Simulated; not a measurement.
# Thickness series of a TaC/SiC/TaN junction, part 2 of 7

Wanted: T(E), the conductance and its decay constant for TaC/SiC/TaN. The lower electrode is TaC rock salt(001), the upper one TaN rock salt(001); the barrier is SiC zinc blende(001) (Si and Si faces). In the first transport cell, after relaxation, the nearest pair of electrode and barrier is Ta–Si at 2.76 Å, at a slant, at the lower face and Ta–Si at 2.85 Å, at a slant, at the upper one. All share a net of side 3.097 Å, which strains the lower electrode by -2.2 %, the upper one by -0.9 % and the barrier by +0.0 %, against typed lattice constants near PBE's. The first steps treat the bulk electrodes alone.

PBE DFT, plane waves, PAW files (the session's first sound run).

So far: Set-up; Layer spacing of the electrode, electrode TaC rock salt(001); The strained electrode, electrode TaN rock salt(001).

### 4. Relaxing the interfaces

System of this step: TaC/SiC/TaN. The cell holds 25 atoms: 8 C, 8 Ta, 5 Si and 4 N. Cell: a = 3.097 Å, b = 3.097 Å, c = 43.067 Å, α = 90.0°, β = 90.0°, γ = 90.0°. Vacuum lies along c.

Tunnelling depends exponentially on distance, so the interfaces are relaxed first. A short slab in vacuum serves: only the barrier and the layers next to it are taken over, and later cells can add or drop layers in the barrier's middle. The dipole correction removes the field that unlike faces would set up across the vacuum.

Input file input.yaml:

```yaml
crystal:
  lattice:
    - [3.097, 0.0, 0.0]
    - [0.0, 3.097, 0.0]
    - [0.0, 0.0, 43.0666851159]
  atoms:
    - { symbol: C, position: [0.5, 0.5, 0.1857584344] }
    - { symbol: Ta, position: [0.0, 0.0, 0.1857584344] }
    - { symbol: C, position: [0.0, 0.0, 0.2385849568] }
    - { symbol: Ta, position: [0.5, 0.5, 0.2385849568] }
    - { symbol: C, position: [0.5, 0.5, 0.2914114793] }
    - { symbol: Ta, position: [0.0, 0.0, 0.2914114793] }
    - { symbol: C, position: [0.0, 0.0, 0.3442380018] }
    - { symbol: Ta, position: [0.5, 0.5, 0.3442380018] }
    - { symbol: Si, position: [0.5, 0.0, 0.4000706368] }
    - { symbol: C, position: [0.0, 0.0, 0.4254970564] }
    - { symbol: Si, position: [0.0, 0.5, 0.4509234759] }
    - { symbol: C, position: [0.5, 0.5, 0.4763498955] }
    - { symbol: Si, position: [0.5, 0.0, 0.501776315] }
    - { symbol: C, position: [0.0, 0.0, 0.5272027346] }
    - { symbol: Si, position: [0.0, 0.5, 0.5526291541] }
    - { symbol: C, position: [0.5, 0.5, 0.5780555737] }
    - { symbol: Si, position: [0.5, 0.0, 0.6034819932] }
    - { symbol: "N", position: [0.0, 0.0, 0.6593146283] }
    - { symbol: Ta, position: [0.5, 0.5, 0.6593146283] }
    - { symbol: "N", position: [0.5, 0.5, 0.7109569407] }
    - { symbol: Ta, position: [0.0, 0.0, 0.7109569407] }
    - { symbol: "N", position: [0.0, 0.0, 0.7625992532] }
    - { symbol: Ta, position: [0.5, 0.5, 0.7625992532] }
    - { symbol: "N", position: [0.5, 0.5, 0.8142415656] }
    - { symbol: Ta, position: [0.0, 0.0, 0.8142415656] }
kpoints:
  mp_grid: { grid: [8, 8, 1] }
scf:
  occupations: { method: fermi_dirac, width: 0.1 }
  max_iter: 150
hamiltonian:
  xc: pbe
efield:
  axis: 3
  dipole_correction: true
relax:
  f_tol: 0.04
  max_steps: 60
output:
  forces: true
```

On the command line:

```
dft run input.yaml --threads 4 --pin off --max-ram 12288MiB --backend cpu --events-out ev --progress --plain --runs-dir out
```

Numbers of over 12 decimals in the logs are rounded to 6 here.

Log:

```text
[...]
Crystal: 25 atoms, lattice volume = 413.070 Å³
Basis set: ecut = 420 eV, 8127 PW (Γ), exchange–correlation on 48×48×576 points (8 copies of the dense FFT grid, shifted against one another)
Bands: 113, of which v1, the nominal top of the filled ones, is band 88 counted from 1 (87 counted from 0)
Symmetry: 4 space group operations
[...]
k-points: 25 of 64
[...]
SCF iter   1: F=—  HF=-86188.823795 eV  |F-HF|=—  |Δ(HF+E_count)|=         —  Δρ=6.29e-3  dr2=9.75e0  ethr=1.77e-3  p=0.016 e·Å  D=7.21e-3 V/Å  ΔV_dip=-0.31 eV  dr2_dipole=3.14e0  V_vac-E_F(+/−)=3.61/3.93 eV  ⟨swp⟩=8.9  Hψ=14806  notcnv=0  defer=17
efield: sawtooth ramp at fractional position 0.9500 (placed from the atoms, in the widest stretch of the axis that holds none; the zero of the levels goes with the place), width 0.1000; the density the first Hamiltonian is built on has a dipole p = 0.016 e·Å; the dipole correction subtracts the counter field D = 7.21e-3 V/Å, which shifts the + side's vacuum level by -0.31 eV against the − side's; the planar-averaged density in the ramp window peaks in size at 9.4e-5 e/Å³
[...]
SCF iter   2: F=—  HF=-86188.684284 eV  |F-HF|=—  |Δ(HF+E_count)|=   1.40e-1  Δρ=3.13e-3  dr2=6.77e-1  ethr=1.77e-3  p=-0.022 e·Å  D=-9.50e-3 V/Å  ΔV_dip=0.41 eV  dr2_dipole=9.35e-1  V_vac-E_F(+/−)=3.60/3.20 eV  ⟨swp⟩=3.4  Hψ=3670  notcnv=0  defer=46
[...]
SCF iter   7: F=-86188.667165 eV  HF=-86188.667181 eV  |F-HF|=1.62e-5  |Δ(HF+E_count)|=   4.05e-6  Δρ=2.36e-5  dr2=1.23e-5  ethr=2.27e-8  p=-0.012 e·Å  D=-5.33e-3 V/Å  ΔV_dip=0.23 eV  dr2_dipole=6.38e-6  V_vac-E_F(+/−)=3.59/3.37 eV  ⟨swp⟩=5.0  Hψ=9496  notcnv=0
WARN: efield: at this solve's end the planar-averaged density reaches 4.53e-5 e/Å³ inside the ramp window [0.9268, 0.0732] (bound 1e-5 e/Å³); the window's nearer edge stands 4.85 Å from this solve's nearest atom along the axis. Its work functions, free energy, forces, stress, dipole, levels and responses can be off, and this figure does not tell by how much. A short vacuum, a low `basis.ecutwfc` or `basis.ecutrho_ratio` and negative occupations (`scf.occupations.method`) can put density there. See the manual's quickstart, § The vacuum guard
SCF 1 converged in 7 iterations: F = -86188.667165 eV  dr2 = 1.23e-5
[...]
relax step   1: F+E_penalty+E_count = -86188.66716476 eV  Δ(F+E_penalty+E_count) = +0.000e0 eV  max|allowed force component| = 2.566e0 eV/Å  Δτ_max = 0.0000 Å  (7 SCF iters, dr2 threshold 4.00e-5 eV, accepted)
[...]
SCF iter   1: F=—  HF=-86189.722192 eV  |F-HF|=—  |Δ(HF+E_count)|=         —  Δρ=1.23e-2  dr2=9.05e0  ethr=3.10e-3  p=-0.012 e·Å  D=-5.33e-3 V/Å  ΔV_dip=0.23 eV  dr2_dipole=8.38e0  V_vac-E_F(+/−)=3.65/3.42 eV  ⟨swp⟩=5.8  Hψ=7705  notcnv=1  defer=43
efield: sawtooth ramp at fractional position 0.9500 (handed on by an earlier solve), width 0.1000; the density the first Hamiltonian is built on has a dipole p = -0.012 e·Å; the dipole correction subtracts the counter field D = -5.33e-3 V/Å, which shifts the + side's vacuum level by +0.23 eV against the − side's; the planar-averaged density in the ramp window peaks in size at 4.2e-5 e/Å³
[...]
SCF iter   2: F=—  HF=-86189.572241 eV  |F-HF|=—  |Δ(HF+E_count)|=   1.50e-1  Δρ=6.67e-3  dr2=5.48e-1  ethr=3.10e-3  p=0.027 e·Å  D=1.20e-2 V/Å  ΔV_dip=-0.52 eV  dr2_dipole=6.84e-3  V_vac-E_F(+/−)=3.06/3.57 eV  ⟨swp⟩=2.7  Hψ=4017  notcnv=0  defer=67
[...]
SCF iter   7: F=-86189.487416 eV  HF=-86189.487429 eV  |F-HF|=1.25e-5  |Δ(HF+E_count)|=   3.50e-6  Δρ=2.66e-5  dr2=1.73e-5  ethr=5.68e-8  p=0.040 e·Å  D=1.76e-2 V/Å  ΔV_dip=-0.76 eV  dr2_dipole=2.54e-6  V_vac-E_F(+/−)=2.94/3.70 eV  ⟨swp⟩=3.4  Hψ=10983  notcnv=0
[...]
SCF 2 converged in 7 iterations: F = -86189.487416 eV  dr2 = 1.73e-5
[...]
relax step   2: F+E_penalty+E_count = -86189.48741623 eV  Δ(F+E_penalty+E_count) = -8.203e-1 eV  max|allowed force component| = 1.006e0 eV/Å  Δτ_max = 0.1946 Å  (7 SCF iters, dr2 threshold 1.00e-4 eV, accepted)
[...]
SCF iter   7: F=-86189.674173 eV  HF=-86189.674197 eV  |F-HF|=2.35e-5  |Δ(HF+E_count)|=   6.56e-6  Δρ=3.24e-5  dr2=1.84e-5  ethr=3.60e-8  p=0.034 e·Å  D=1.49e-2 V/Å  ΔV_dip=-0.64 eV  dr2_dipole=9.27e-6  V_vac-E_F(+/−)=2.98/3.62 eV  ⟨swp⟩=5.0  Hψ=10116  notcnv=0
[...]
SCF 3 converged in 7 iterations: F = -86189.674173 eV  dr2 = 1.84e-5
relax step   3: F+E_penalty+E_count = -86189.67417310 eV  Δ(F+E_penalty+E_count) = -1.868e-1 eV  max|allowed force component| = 4.457e-1 eV/Å  Δτ_max = 0.1901 Å  (7 SCF iters, dr2 threshold 6.33e-5 eV, accepted)
[... from here on, the SCF cycles and remarks between the steps are left out ...]
relax step   4: F+E_penalty+E_count = -86189.70033686 eV  Δ(F+E_penalty+E_count) = -2.616e-2 eV  max|allowed force component| = 2.881e-1 eV/Å  Δτ_max = 0.0545 Å  (5 SCF iters, dr2 threshold 3.06e-5 eV, accepted)
relax step   5: F+E_penalty+E_count = -86189.72396351 eV  Δ(F+E_penalty+E_count) = -2.363e-2 eV  max|allowed force component| = 2.570e-1 eV/Å  Δτ_max = 0.0471 Å  (5 SCF iters, dr2 threshold 1.63e-5 eV, accepted)
relax step   6: F+E_penalty+E_count = -86189.74848425 eV  Δ(F+E_penalty+E_count) = -2.452e-2 eV  max|allowed force component| = 2.416e-1 eV/Å  Δτ_max = 0.0669 Å  (6 SCF iters, dr2 threshold 2.76e-5 eV, accepted)
relax step   7: F+E_penalty+E_count = -86189.73206162 eV  Δ(F+E_penalty+E_count) = +1.642e-2 eV  max|allowed force component| = 7.741e-1 eV/Å  Δτ_max = 0.0899 Å  (6 SCF iters, dr2 threshold 4.64e-5 eV, rejected (line search))
relax step   8: F+E_penalty+E_count = -86189.76563122 eV  Δ(F+E_penalty+E_count) = -1.715e-2 eV  max|allowed force component| = 1.360e-1 eV/Å  Δτ_max = 0.0437 Å  (9 SCF iters, accepted)
relax step   9: F+E_penalty+E_count = -86189.77511269 eV  Δ(F+E_penalty+E_count) = -9.481e-3 eV  max|allowed force component| = 1.252e-1 eV/Å  Δτ_max = 0.0616 Å  (7 SCF iters, dr2 threshold 5.86e-6 eV, accepted)
relax step  10: F+E_penalty+E_count = -86189.77577964 eV  Δ(F+E_penalty+E_count) = -6.670e-4 eV  max|allowed force component| = 5.871e-2 eV/Å  Δτ_max = 0.0189 Å  (6 SCF iters, dr2 threshold 4.97e-6 eV, accepted)
SCF iter   1: F=—  HF=-86189.775784 eV  |F-HF|=—  |Δ(HF+E_count)|=         —  Δρ=3.68e-4  dr2=6.56e-3  ethr=1.51e-5  p=0.038 e·Å  D=1.65e-2 V/Å  ΔV_dip=-0.71 eV  dr2_dipole=6.20e-5  V_vac-E_F(+/−)=2.94/3.65 eV  ⟨swp⟩=2.0  Hψ=4363  notcnv=0  defer=84
[...]
SCF iter   6: F=-86189.776037 eV  HF=-86189.776037 eV  |F-HF|=3.21e-8  |Δ(HF+E_count)|=   7.80e-8  Δρ=4.51e-6  dr2=7.73e-8  ethr=5.68e-11  p=0.037 e·Å  D=1.64e-2 V/Å  ΔV_dip=-0.70 eV  dr2_dipole=7.30e-10  V_vac-E_F(+/−)=2.95/3.65 eV  ⟨swp⟩=4.0  Hψ=13375  notcnv=0
[...]
SCF 11 converged in 6 iterations: F = -86189.776037 eV  dr2 = 7.73e-8
relax step  11: F+E_penalty+E_count = -86189.77603681 eV  Δ(F+E_penalty+E_count) = -2.572e-4 eV  max|allowed force component| = 1.163e-2 eV/Å  Δτ_max = 0.0060 Å  (6 SCF iters, accepted)
SCF converged after 6 iterations
Free energy (F): -86189.776037 eV
[...]
Internal energy: -86189.529013 eV  (E = F + TS)
E sigma→0 (E₀):  -86189.652525 eV
Entropy (-TS):   -0.247024 eV (-9.881 meV/atom)
Fermi energy:    10.054563 eV
Dipole field:    D = 0.016340 V/Å  (p = 0.037300 e·Å, saw-weighted, corrected)
Work function:   Φ+ = 2.9487 eV   Φ− = 3.6526 eV
Levels:          The Fermi level and band energies are counted from a zero that moves with the ramp; work functions are not
Vacuum region:   at the solve's end the planar-averaged density reaches 1.79e-5 e/Å³ inside the ramp window [0.9268, 0.0732] (bound 1e-5 e/Å³)
[...]
--- Forces (eV/Å), atoms counted from 1 ---
  atom   1  C      0.00000000     0.00000000     0.00028401
  atom   2  Ta     0.00000000     0.00000000    -0.00196853
  atom   3  C      0.00000000     0.00000000     0.00026194
  atom   4  Ta     0.00000000     0.00000000     0.00184423
  atom   5  C      0.00000000     0.00000000    -0.00060509
  atom   6  Ta     0.00000000     0.00000000    -0.00037826
  atom   7  C      0.00000000     0.00000000     0.00351051
  atom   8  Ta     0.00000000     0.00000000    -0.00626904
  atom   9  Si     0.00000000     0.00000000     0.00599316
  atom  10  C      0.00000000     0.00000000    -0.00342099
  atom  11  Si     0.00000000     0.00000000     0.00435536
  atom  12  C      0.00000000     0.00000000    -0.00632558
  atom  13  Si     0.00000000     0.00000000     0.00516415
  atom  14  C      0.00000000     0.00000000    -0.00528497
  atom  15  Si     0.00000000     0.00000000     0.00673718
  atom  16  C      0.00000000     0.00000000    -0.00594519
  atom  17  Si     0.00000000     0.00000000     0.00157268
  atom  18  N      0.00000000     0.00000000    -0.00370147
  atom  19  Ta     0.00000000     0.00000000     0.00127744
  atom  20  N      0.00000000     0.00000000     0.00507973
  atom  21  Ta     0.00000000     0.00000000     0.01162137
  atom  22  N      0.00000000     0.00000000     0.00039823
  atom  23  Ta     0.00000000     0.00000000    -0.00786553
  atom  24  N      0.00000000     0.00000000     0.00028345
  atom  25  Ta     0.00000000     0.00000000    -0.00671798
  max |Σ_I F_I| component: 9.92e-5 eV/Å
--- Relaxed structure (11 steps of the walk, 10 accepted, 0 SCFs on fresh bases) ---
  F+E_penalty+E_count = -86189.77603681 eV   max|allowed force component| = 1.163e-2 eV/Å
  atoms:
    - { symbol: C, position: [0.5, 0.5, 0.184553] }
    - { symbol: Ta, position: [0.0, 0.0, 0.189480] }
    - { symbol: C, position: [0.0, 0.0, 0.238643] }
    - { symbol: Ta, position: [0.5, 0.5, 0.239481] }
    - { symbol: C, position: [0.5, 0.5, 0.291724] }
    - { symbol: Ta, position: [0.0, 0.0, 0.291214] }
    - { symbol: C, position: [0.0, 0.0, 0.343465] }
    - { symbol: Ta, position: [0.5, 0.5, 0.344272] }
    - { symbol: Si, position: [0.5, 0.0, 0.397381] }
    - { symbol: C, position: [0.0, 0.0, 0.422589] }
    - { symbol: Si, position: [0.0, 0.5, 0.447865] }
    - { symbol: C, position: [0.5, 0.5, 0.473336] }
    - { symbol: Si, position: [0.5, 0.0, 0.498733] }
    - { symbol: C, position: [0.0, 0.0, 0.524190] }
    - { symbol: Si, position: [0.0, 0.5, 0.549538] }
    - { symbol: C, position: [0.5, 0.5, 0.574830] }
    - { symbol: Si, position: [0.5, 0.0, 0.600947] }
    - { symbol: N, position: [0.0, 0.0, 0.666640] }
    - { symbol: Ta, position: [0.5, 0.5, 0.656633] }
    - { symbol: N, position: [0.5, 0.5, 0.710748] }
    - { symbol: Ta, position: [0.0, 0.0, 0.715653] }
    - { symbol: N, position: [0.0, 0.0, 0.767516] }
    - { symbol: Ta, position: [0.5, 0.5, 0.765264] }
    - { symbol: N, position: [0.5, 0.5, 0.821160] }
    - { symbol: Ta, position: [0.0, 0.0, 0.814338] }
```

Wall time 5.6 min (4 threads of Arm Neoverse V1, shared host); peak memory 1.8 GiB; 22 min of CPU time.

Relaxation path:

```
step  energy less that of the first step (eV)  largest force component (eV/Å)
   1                                   0.0000                          2.5656
   2                                  -0.8203                          1.0063
   3                                  -1.0070                          0.4457
   4                                  -1.0332                          0.2881
   5                                  -1.0568                          0.2570
   6                                  -1.0813                          0.2416
   7                                  -1.0649                          0.7741
   8                                  -1.0985                          0.1360
   9                                  -1.1079                          0.1252
  10                                  -1.1086                          0.0587
  11                                  -1.1089                          0.0116
```

Relaxation step 7 was tried and not accepted.

The run keeps the 4 symmetry operations that it works with, so distortions that break them were not tested.

The atoms that moved most (Å):

```
atom     dx     dy      dz  length
 N18  0.000  0.000   0.315   0.315
 N24  0.000  0.000   0.298   0.298
 N22  0.000  0.000   0.212   0.212
Ta21  0.000  0.000   0.202   0.202
 Ta2  0.000  0.000   0.160   0.160
 C16  0.000  0.000  -0.139   0.139
Si15  0.000  0.000  -0.133   0.133
Si11  0.000  0.000  -0.132   0.132
```

This step gave:

- free energy: -86189.7760 eV
- Fermi energy: 10.05 eV

The largest force component on a free atom ends at 0.012 eV/Å. At one or more of this run's solves the program warned of density in the dipole ramp over its bound, where dipole, forces and levels can be off.

(Continued in part 3 of 7.)

[Logs are printed without paths, hosts, clocks, repeated set-up lines and the standing remarks that a program may print on its own settings, such as how far it seeks lower states.]

[Hosts, paths, dates, database ids (printed as entryN), source tags and the programs' standing remarks are cut or masked in the printed files.]
